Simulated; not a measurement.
# GaN/AlN: band offsets and transmission through a thin layer, part 2 of 6

Wanted: offsets, T(E) and decay with thickness for GaN/AlN. The lead is GaN zinc blende(001) and the layer set into it AlN zinc blende(001), on a common net of side 3.217 Å (+0.0 % and +3.4 % against typed lattice constants near PBE's). Layer spacings come from each crystal relaxed along the normal on that net, and the joins take bond lengths estimated from both crystals. The first steps treat the bulk crystals alone. LDA has lattice constants of its own, so the true strain differs. A measured valence offset exists (0.60 eV, GaN higher) and is compared at the end.

LDA DFT, plane waves, PAW files (the session's first sound run).

So far. Step 3 (The bulk crystal and its band edges, strain -0.0001 …): The searched edges give 1.71 eV, as on the mesh.

### 4. Relaxing along the normal, strain 0.034, crystal AlN zinc blende(001)

System of this step: AlN. It takes space group I-4m2 (No. 119, tetragonal). Conventional cell: a = 3.217 Å, b = 3.217 Å, c = 4.295 Å, α = 90.00°, β = 90.00°, γ = 90.00°. Nearest to Al lie 4 N at 1.93 Å. N has 4 Al at 1.93 Å nearest. Farther neighbours and most contacts between anions are not listed.

The crystal is held to the common net and relaxed along the normal.

File input.yaml:

```yaml
crystal:
  lattice:
    - [3.217, 0.0, 0.0]
    - [0.0, 3.217, 0.0]
    - [0.0, 0.0, 4.2953324789]
  atoms:
    - { symbol: Al, position: [0.0, 0.0, 0.0] }
    - { symbol: "N", position: [0.5, 0.0, 0.25] }
    - { symbol: Al, position: [0.5, 0.5, 0.5] }
    - { symbol: "N", position: [0.0, 0.5, 0.75] }
kpoints:
  mp_grid: { grid: [8, 8, 6] }
scf:
  occupations: { method: fixed }
  max_iter: 120
hamiltonian:
  xc: lda
output: {}
relax:
  f_tol: 0.01
  max_steps: 40
  cell: { fix: [a, b, angles] }
```

Run with:

```sh
$ dft run input.yaml --threads 4 --pin off --max-ram 16384MiB --backend cpu --events-out ev --progress --plain --runs-dir out
```

Numbers of over 12 decimals in the logs are rounded to 6 here.

The program printed:

```text
[...]
Crystal: 4 atoms, lattice volume = 44.453 Å³
Basis set: ecut = 420 eV, 855 PW (Γ)
Bands: 12, of which v1, the nominal top of the filled ones, is band 8 counted from 1 (7 counted from 0)
Symmetry: 16 space group operations
[...]
k-points: 60 of 384 (time reversal used)
[...]
SCF iter   1: F=—  HF=-1779.423937 eV  |F-HF|=—  |Δ(HF+E_count)|=         —  Δρ=8.85e-3  dr2=4.14e-2  ethr=1.77e-3  ⟨swp⟩=4.8  Hψ=3991  notcnv=0  defer=89
[...]
SCF iter   6: F=-1779.411713 eV  HF=-1779.411713 eV  |F-HF|=1.64e-11  |Δ(HF+E_count)|=   1.67e-9  Δρ=4.47e-7  dr2=4.19e-11  ethr=8.71e-11  ⟨swp⟩=1.9  Hψ=2164  notcnv=0
SCF 1 converged in 6 iterations: F = -1779.411713 eV  dr2 = 4.19e-11
[...]
relax step   1: F+E_penalty+E_count = -1779.41171288 eV  Δ(F+E_penalty+E_count) = +0.000e0 eV  max|allowed force component| = 2.021e-16 eV/Å  Δτ_max = 0.0000 Å  P = -14.969 GPa  Ω = 44.453 Å³  fix = [a, b, alpha, beta, gamma]  reactions: a -17.280, b -17.280 GPa  (6 SCF iters, dr2 threshold 1.00e-7 eV, accepted)
Crystal: 4 atoms, lattice volume = 43.324 Å³
Basis set: ecut = 420 eV, 837 PW (Γ)
[...]
SCF iter   5: F=-1779.469786 eV  HF=-1779.469786 eV  |F-HF|=1.09e-9  |Δ(HF+E_count)|=   9.55e-8  Δρ=3.72e-6  dr2=3.22e-9  ethr=2.50e-9  ⟨swp⟩=3.9  Hψ=1965  notcnv=0
SCF 2 converged in 5 iterations: F = -1779.469786 eV  dr2 = 3.22e-9
[...]
relax step   2: F+E_penalty+E_count = -1779.46978555 eV  Δ(F+E_penalty+E_count) = -5.807e-2 eV  max|allowed force component| = 7.720e-17 eV/Å  Δτ_max = 0.0000 Å  P = -11.042 GPa  Ω = 43.324 Å³  energy of the carried Pulay correction = +4.529e-3 eV  fix = [a, b, alpha, beta, gamma]  reactions: a -14.136, b -14.136 GPa  (5 SCF iters, dr2 threshold 4.00e-7 eV, accepted)
Crystal: 4 atoms, lattice volume = 42.327 Å³
[...]
SCF iter   5: F=-1779.489036 eV  HF=-1779.489036 eV  |F-HF|=7.90e-10  |Δ(HF+E_count)|=   7.42e-8  Δρ=3.11e-6  dr2=2.08e-9  ethr=2.50e-9  ⟨swp⟩=3.2  Hψ=1884  notcnv=0
SCF 3 converged in 5 iterations: F = -1779.489036 eV  dr2 = 2.08e-9
[...]
relax step   3: F+E_penalty+E_count = -1779.48903568 eV  Δ(F+E_penalty+E_count) = -1.925e-2 eV  max|allowed force component| = 1.678e-16 eV/Å  Δτ_max = 0.0000 Å  P = -7.256 GPa  Ω = 42.327 Å³  energy of the carried Pulay correction = +8.624e-3 eV  fix = [a, b, alpha, beta, gamma]  reactions: a -10.874, b -10.874 GPa  (5 SCF iters, dr2 threshold 4.00e-7 eV, accepted)
[...]
relax step   4: F+E_penalty+E_count = -1779.48325352 eV  Δ(F+E_penalty+E_count) = +5.782e-3 eV  max|allowed force component| = 1.670e-16 eV/Å  Δτ_max = 0.0000 Å  P = -7.500 GPa  Ω = 42.327 Å³  fix = [a, b, alpha, beta, gamma]  reactions: a -11.041, b -11.041 GPa  stress off target by 4.18e-1 GPa on what of the cell is left free  SCF on the basis re-selected at this cell (its energy is not comparable with the rows above)  (5 SCF iters)
[...]
relax step   5: F+E_penalty+E_count = -1779.48371658 eV  Δ(F+E_penalty+E_count) = -4.631e-4 eV  max|allowed force component| = 7.026e-17 eV/Å  Δτ_max = 0.0000 Å  P = -7.157 GPa  Ω = 42.240 Å³  energy of the carried Pulay correction = +3.523e-4 eV  fix = [a, b, alpha, beta, gamma]  reactions: a -10.738, b -10.738 GPa  (4 SCF iters, dr2 threshold 4.00e-7 eV, accepted)
[...]
SCF iter   4: F=-1779.483377 eV  HF=-1779.483377 eV  |F-HF|=3.18e-12  |Δ(HF+E_count)|=  4.90e-10  Δρ=2.88e-7  dr2=8.35e-12  ethr=1.00e-12  ⟨swp⟩=3.0  Hψ=2991  notcnv=0
SCF 6 converged in 4 iterations: F = -1779.483377 eV  dr2 = 8.35e-12
relax step   6: F+E_penalty+E_count = -1779.48337715 eV  Δ(F+E_penalty+E_count) = +3.394e-4 eV  max|allowed force component| = 6.896e-17 eV/Å  Δτ_max = 0.0000 Å  P = -7.165 GPa  Ω = 42.240 Å³  fix = [a, b, alpha, beta, gamma]  reactions: a -10.741, b -10.741 GPa  stress off target by 1.10e-2 GPa on what of the cell is left free  SCF on the basis re-selected at this cell (its energy is not comparable with the rows above)  (4 SCF iters)
[...]
SCF converged after 4 iterations
Free energy (F): -1779.483377 eV
[...]
Internal energy: -1779.483377 eV  (E = F + TS)
E sigma→0 (E₀):  -1779.483377 eV
Fermi energy:    6.827091 eV
[...]
--- Stress (GPa, compression-positive) ---
      -10.741495      -0.000000       0.000000
       -0.000000     -10.741495       0.000000
        0.000000       0.000000      -0.011022
  P = ⅓ Tr σ = -7.1647 GPa (-71.647 kbar)
--- Relaxed structure (4 steps of the walk, 4 accepted, 2 SCFs on fresh bases) ---
[...]
cell:  # Å, volume = 42.2403 Å³
    - [3.217, 0, 0]
    - [0, 3.217, 0]
    - [0, 0, 4.081544]
  atoms:
    - { symbol: Al, position: [0, 0, 0] }
    - { symbol: N, position: [0.5, 0, 0.25] }
    - { symbol: Al, position: [0.5, 0.5, 0.5] }
    - { symbol: N, position: [0, 0.5, 0.75] }
```

Run time: 3.9 s. Hardware: 4 threads of Intel Xeon Platinum 8488C (Sapphire Rapids), shared host; peak memory 0.4 GiB.

Relaxation path:

```
step  energy less that of the first step (eV)  largest force component (eV/Å)  pressure (GPa)  volume (Å³)
   1                                   0.0000                          0.0000          -14.97        44.45
   2                                  -0.0581                          0.0000          -11.04        43.32
   3                                  -0.0773                          0.0000           -7.26        42.33
  4*                                  -0.0715                          0.0000           -7.50        42.33
   5                                  -0.0720                          0.0000           -7.16        42.24
  6*                                  -0.0717                          0.0000           -7.16        42.24
```

Relaxation steps marked * repeat the geometry before them on a plane-wave basis chosen anew for their cell, so energy and pressure can jump there.

The run keeps the 16 symmetry operations that it works with, so distortions that break them were not tested.

```
conventional cell, symmetrised  before  after  change
                         a (Å)   3.217  3.217  +0.0 %
                         b (Å)   3.217  3.217  +0.0 %
                         c (Å)   4.295  4.082  -5.0 %
              volume (Å³/atom)   11.11  10.56  -5.0 %
```

The relaxed structure:

```xyz
4
Lattice="3.2170 0.0000 0.0000 0.0000 3.2170 0.0000 0.0000 0.0000 4.0815" Properties=species:S:1:pos:R:3 pbc="T T T"
Al    0.0000    0.0000    0.0000
N     1.6085    0.0000    1.0204
Al    1.6085    1.6085    2.0408
N     0.0000    1.6085    3.0612
```

This step gave:

```
free energy  : -1779.4834 eV
Fermi energy : 6.827 eV
pressure     : -7.165 GPa
```

The cell shrank by 5.0 % in volume.

### 5. Band edges, strain 0.034, crystal AlN zinc blende(001)

The band edges of the next crystal.

input.yaml, as its differences from that of step 4:

```diff
@@ -4,3 +4,3 @@
     - [0.0, 3.217, 0.0]
-    - [0.0, 0.0, 4.2953324789]
+    - [0.0, 0.0, 4.0815437909]
   atoms:
@@ -12,2 +12,3 @@
   mp_grid: { grid: [8, 8, 6] }
+  band_path: { path: [VBM, CBM], npoints: 24 }
 scf:
@@ -17,6 +18,7 @@
   xc: lda
-output: {}
-relax:
-  f_tol: 0.01
-  max_steps: 40
-  cell: { fix: [a, b, angles] }
+output:
+  eigenvalues: true
+checkpoint:
+  write: AlN.run
+  compress: false
+  write_wavefunctions: false
```

The program printed:

```text
[...]
Crystal: 4 atoms, lattice volume = 42.240 Å³
Basis set: ecut = 420 eV, 837 PW (Γ)
Bands: 12, of which v1, the nominal top of the filled ones, is band 8 counted from 1 (7 counted from 0)
Symmetry: 16 space group operations
[...]
k-points: 60 of 384 (time reversal used)
[...]
SCF iter   1: F=—  HF=-1779.495562 eV  |F-HF|=—  |Δ(HF+E_count)|=         —  Δρ=9.06e-3  dr2=4.02e-2  ethr=1.77e-3  ⟨swp⟩=4.9  Hψ=4017  notcnv=0  defer=90
[...]
SCF iter   6: F=-1779.483377 eV  HF=-1779.483377 eV  |F-HF|=8.19e-12  |Δ(HF+E_count)|=  8.94e-10  Δρ=4.21e-7  dr2=3.09e-11  ethr=6.61e-11  ⟨swp⟩=2.6  Hψ=3310  notcnv=0
SCF 1 converged in 6 iterations: F = -1779.483377 eV  dr2 = 3.09e-11
[...]
SCF converged after 6 iterations
Free energy (F): -1779.483377 eV
[...]
Internal energy: -1779.483377 eV  (E = F + TS)
E sigma→0 (E₀):  -1779.483377 eV
Fermi energy:    6.827092 eV
[...]
--- Band table (eV; the first three rows and the last of 60) ---
  k-point 0: bands = [... 4 lower, 4.2248, 6.4614, 6.4614, 6.8271, 9.5893, 10.6355, 13.7621, 18.7374]
  k-point 1: bands = [... 4 lower, 4.3485, 6.1587, 6.2777, 6.2777, 10.1597, 11.3725, 13.9927, 18.1513]
  k-point 2: bands = [... 4 lower, 4.7015, 4.9560, 5.8056, 5.8056, 11.5606, 12.5693, 14.6742, 16.9369]
  k-point 59: bands = [... 4 lower, 3.0651, 3.0651, 3.7931, 3.7931, 13.3093, 13.3093, 17.5224, 17.5224]
```

Wall time 1.5 s (4 threads); peak memory 0.37 GiB.

This step gave:

- gap on the k-mesh: 2.762 eV
- gap on path: 2.762 eV, by band count; negative where bands overlap

Levels at VBM (eV): -4.47, -2.60, -2.60, -0.37, -0.37, 0.00, 2.76, 3.81, 6.93.

The searched edges give 2.76 eV, as on the mesh.

(Continued in part 3 of 6.)

[Logs are printed without paths, hosts, clocks, repeated set-up lines and the standing remarks that a program may print on its own settings, such as how far it seeks lower states.]

[Hosts, paths, dates, database ids (printed as entryN), source tags and the programs' standing remarks are cut or masked in the printed files.]
